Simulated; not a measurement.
# Simulated STM of Rh(110)-(2x1)-N, hollow site, part 4 of 4

Aim: Tersoff-Hamann images and vacuum spectra of Rh(110)-(2x1)-N, hollow site.

Plane-wave DFT, PBE, built-in PAW (the session's first sound run).

So far, work function, upper face (eV): step 2 (relaxing the slab, PBE) 5.11; step 3 (band densities for the images, PBE) 5.11; step 4 (another functional: hamiltonian.xc = "lda") 5.50; step 5 (another functional: hamiltonian.xc = "rpbe") 4.93.

### Step 7. Varying the input: accuracy = "medium"

Level of this step: plane-wave DFT, PBE, built-in PAW; Tersoff-Hamann images.

Another changed input: it repeats the earlier run that gave the images with accuracy to medium; its output block differs too.

Contents of input.yaml:

```yaml
crystal:
  lattice:
    - [3.8, 0.0, 0.0]
    - [0.0, 5.374011537, 0.0]
    - [0.0, 0.0, 22.874011537]
  atoms:
    - { symbol: Rh, position: [0.0, 0.0, 0.3716007569] }
    - { symbol: Rh, position: [0.0, 0.5, 0.3716007569] }
    - { symbol: Rh, position: [0.5, 0.25, 0.4303356614] }
    - { symbol: Rh, position: [0.5, 0.75, 0.4303356614] }
    - { symbol: Rh, position: [0.0, -0.0010801792, 0.4875014994] }
    - { symbol: Rh, position: [0.0, 0.5010801792, 0.4875014994] }
    - { symbol: Rh, position: [0.5, 0.25, 0.547817472] }
    - { symbol: Rh, position: [0.5, 0.75, 0.5531347579] }
    - { symbol: Rh, position: [0.0, 0.0083008247, 0.607701852] }
    - { symbol: Rh, position: [0.0, 0.4916991753, 0.607701852] }
    - { symbol: "N", position: [0.5, 0.25, 0.6295728098] }
kpoints:
  mp_grid: { grid: [16, 12, 1] }
hamiltonian:
  xc: pbe
scf:
  occupations: { method: fermi_dirac, width: 0.05 }
  convergence: { dr2_threshold: 1.0e-09 }
  n_extra_bands: 23
efield:
  axis: 3
  dipole_correction: true
  ramp_position: 0.97
  ramp_width: 0.06
output:
  band_densities: [{ e_range: [-0.7, 0] }, { e_range: [0, 0.7] }]
  write_potential: true
  write_density: true
  volumetric_format: npy
accuracy: medium
```

Launch:

```
$ dft run input.yaml --threads 4 --pin off --max-ram 6144MiB --backend cpu --events-out ev --progress --plain --runs-dir out
```

Numbers of over 12 decimals in the logs are rounded to 6 here.

Output:

```text
[...]
Crystal: 11 atoms, lattice volume = 467.116 Å³
Basis set: ecut = 420 eV, 9085 PW (Γ)
Bands: 111, of which v1, the nominal top of the filled ones, is band 88 counted from 1 (87 counted from 0)
Symmetry: 4 space group operations
[...]
k-points: 63 of 192
[...]
SCF iter   1: F=—  HF=-64405.973161 eV  |F-HF|=—  |Δ(HF+E_count)|=         —  Δρ=8.57e-3  dr2=6.39e-1  ethr=1.77e-3  p=-0.047 e·Å  D=-1.83e-2 V/Å  ΔV_dip=0.42 eV  dr2_dipole=6.87e-2  V_vac-E_F(+/−)=4.86/4.44 eV  ⟨swp⟩=8.3  Hψ=31505  notcnv=0  defer=298
[...]
SCF iter  11: F=-64405.950782 eV  HF=-64405.950782 eV  |F-HF|=1.84e-9  |Δ(HF+E_count)|=   1.42e-8  Δρ=2.46e-7  dr2=4.62e-10  ethr=1.00e-12  p=-0.068 e·Å  D=-2.63e-2 V/Å  ΔV_dip=0.60 eV  dr2_dipole=6.53e-12  V_vac-E_F(+/−)=5.11/4.50 eV  ⟨swp⟩=15.5  Hψ=25913  notcnv=0
SCF 1 converged in 11 iterations: F = -64405.950782 eV  dr2 = 4.62e-10
[...]
SCF converged after 11 iterations
Free energy (F): -64405.950782 eV
[...]
Internal energy: -64405.798542 eV  (E = F + TS)
E sigma→0 (E₀):  -64405.874662 eV
Entropy (-TS):   -0.152241 eV (-13.840 meV/atom)
Fermi energy:    3.410267 eV
Dipole field:    D = -0.026274 V/Å  (p = -0.067826 e·Å, saw-weighted, corrected)
Work function:   Φ+ = 5.1054 eV   Φ− = 4.5044 eV
[...]
--- Band table (eV; the first three rows and the last of 63) ---
  k-point 0: bands = [... 84 lower, 3.2424, 3.4961, 3.6025, 3.6948, 3.7268, 3.9721, 3.9884, 4.1555, ... 19 higher]
  k-point 1: bands = [... 84 lower, 3.2563, 3.4313, 3.5852, 3.7058, 3.7669, 3.8968, 3.9719, 4.0772, ... 19 higher]
  k-point 2: bands = [... 84 lower, 3.2897, 3.3098, 3.5091, 3.5970, 3.7238, 3.7735, 3.9424, 3.9895, ... 19 higher]
  k-point 62: bands = [... 84 lower, 2.4434, 2.6216, 2.9936, 3.1236, 3.2095, 3.2875, 3.4372, 3.4738, ... 19 higher]
--- Band densities, each state counted as filled ---
  window                                       electrons  max residual (eV)  cut levels
  e_range: [-0.7, 0]                           11.239583             5.1e-6           0
  e_range: [0, 0.7]                            12.718750             4.8e-4           0
```

It took 2.6 min on 4 threads of Arm Neoverse V1, shared host; peak memory 3.5 GiB.

This step gave:

```yaml
energy_at_zero_smearing: -64405.8747 eV
work_function_upper_face: 5.105 eV
work_function_lower_face: 4.504 eV
dipole_along_the_normal: -0.06783 e·Å
decay_constant_at_minus_0p7_v: 1.281 Å⁻¹
decay_constant_at_plus_0p7_v: 1.217 Å⁻¹
step_between_the_vacuum_levels: 0.6010 eV
```

Tip height over the top atom over a1 and a2. Constant current at the density 1.009e-05 e/Å^3, sample bias -0.7 V.

Ten even steps from '0' (3.26 Å) to '9' (3.65 Å):
```
999988765432211223456788999
999988765432211223456788999
999988765432211223456788999
999988765432211223456788999
999988765432211223456788999
999988765432211223456788999
999988765432211223456788999
999988765432211223456788999
999887765432111123456778899
888877654322111122345677888
888776654321100112345667788
777766543221000012234566777
777765543210000001234556777
777765543210000001234556777
777766543221000012234566777
888776654321100112345667788
888877654322111122345677888
999887765432111123456778899
```
Columns: a1 from 0 to 0.963; rows upwards: a2 from 0 to 0.944.

Tip height over the top atom over a1 and a2. Constant current at the density 1.428e-05 e/Å^3, sample bias +0.7 V.

Ten even steps from '_' (3.15 Å) to '@' (3.67 Å):
```
@@@@@@@@@@%%%%####****++++++++++++****####%%%%@@@@@@@@
@@@@@@@@@@%%%%####****++++++++++++****####%%%%@@@@@@@@
@@@@@@@@@@%%%%%%####****++++++++****####%%%%%%@@@@@@@@
@@@@@@@@@@%%%%%%####****++++++++****####%%%%%%@@@@@@@@
@@@@@@@@@@%%%%%%####****++++++++****####%%%%%%@@@@@@@@
@@@@@@@@@@%%%%%%####****++++++++****####%%%%%%@@@@@@@@
@@@@@@@@@@%%%%####****++++++++++++****####%%%%@@@@@@@@
@@@@@@@@@@%%%%####****++++++++++++****####%%%%@@@@@@@@
@@@@@@%%%%%%####****++============++****####%%%%%%@@@@
%%%%%%%%####****++++====--------====++++****####%%%%%%
########****++++==----::::::::::::----==++++****######
********++++====--::::....____....::::--====++++******
++++++++====----::....____________....::----====++++++
++++++++====----::....____________....::----====++++++
********++++====--::::....____....::::--====++++******
########****++++==----::::::::::::----==++++****######
%%%%%%%%####****++++====--------====++++****####%%%%%%
@@@@@@%%%%%%####****++============++****####%%%%%%@@@@
```
Columns: a1 from 0 to 0.963; rows upwards: a2 from 0 to 0.944.

| quantity | this run | earlier run | difference |
| --- | --- | --- | --- |
| work function, upper face (eV) | 5.105 | 5.105 | 1.7e-11 |
| work function, lower face (eV) | 4.504 | 4.504 | -1.0e-11 |
| dipole along the normal (e·Å) | -0.06783 | -0.06783 | -3.1e-12 |
| decay constant at -0.7 V (Å⁻¹) | 1.281 | 1.281 | 1.7e-9 |
| corrugation at -0.7 V, setpoint from 3.5 Å (Å) | 0.3965 | 0.3965 | -9.4e-11 |
| decay constant at +0.7 V (Å⁻¹) | 1.217 | 1.217 | 6.8e-6 |
| corrugation at +0.7 V, setpoint from 3.5 Å (Å) | 0.5301 | 0.5302 | -7.4e-6 |

Nothing in the table moves by 0.01 in its unit (for the dipole 0.5 % and 5e-5 e·Å).

### Step 8. Results

```json
{
 "work function": "5.11 eV",
 "filled states, sample bias -0.2 V, setpoint the mean density at 3.5 Å": "corrugation 0.39 Å, highest over Rh",
 "filled states, sample bias -0.7 V, setpoint the mean density at 3.5 Å": "corrugation 0.40 Å, highest 1.4 Å off the nearest upper atom (Rh)",
 "filled states, sample bias -1.5 V, setpoint the mean density at 3.5 Å": "corrugation 0.39 Å, highest 1.4 Å off the nearest upper atom (Rh)",
 "empty states, sample bias +0.2 V, setpoint the mean density at 3.5 Å": "corrugation 0.41 Å, highest over Rh",
 "empty states, sample bias +0.7 V, setpoint the mean density at 3.5 Å": "corrugation 0.53 Å, highest 0.9 Å off the nearest upper atom (Rh)",
 "empty states, sample bias +1.5 V, setpoint the mean density at 3.5 Å": "corrugation 0.18 Å, highest 0.8 Å off the nearest upper atom (Rh)"
}
```

The bright spots lie over Rh or, by bias and height, over a site between the upper atoms in the filled states and over Rh or, by bias and height, over a point to the side of Rh in the empty states, with corrugations from 0.18 to 0.53 Å. Between 3 and 5 Å the density falls as exp(−2κz) with κ from 1.09 to 1.31 Å⁻¹, so the current drops by a factor of 8.8 to 14 per ångström. The Tersoff-Hamann model takes an s-wave tip and leaves out forces between tip and sample. The in-plane cell was held at the value typed in, not relaxed. Spin-orbit coupling is left out, which matters for the bands of elements this heavy.

[Logs are printed without paths, hosts, clocks, repeated set-up lines and the standing remarks that a program may print on its own settings, such as how far it seeks lower states.]

[Hosts, paths, dates, database ids (printed as entryN), source tags and the programs' standing remarks are cut or masked in the printed files.]
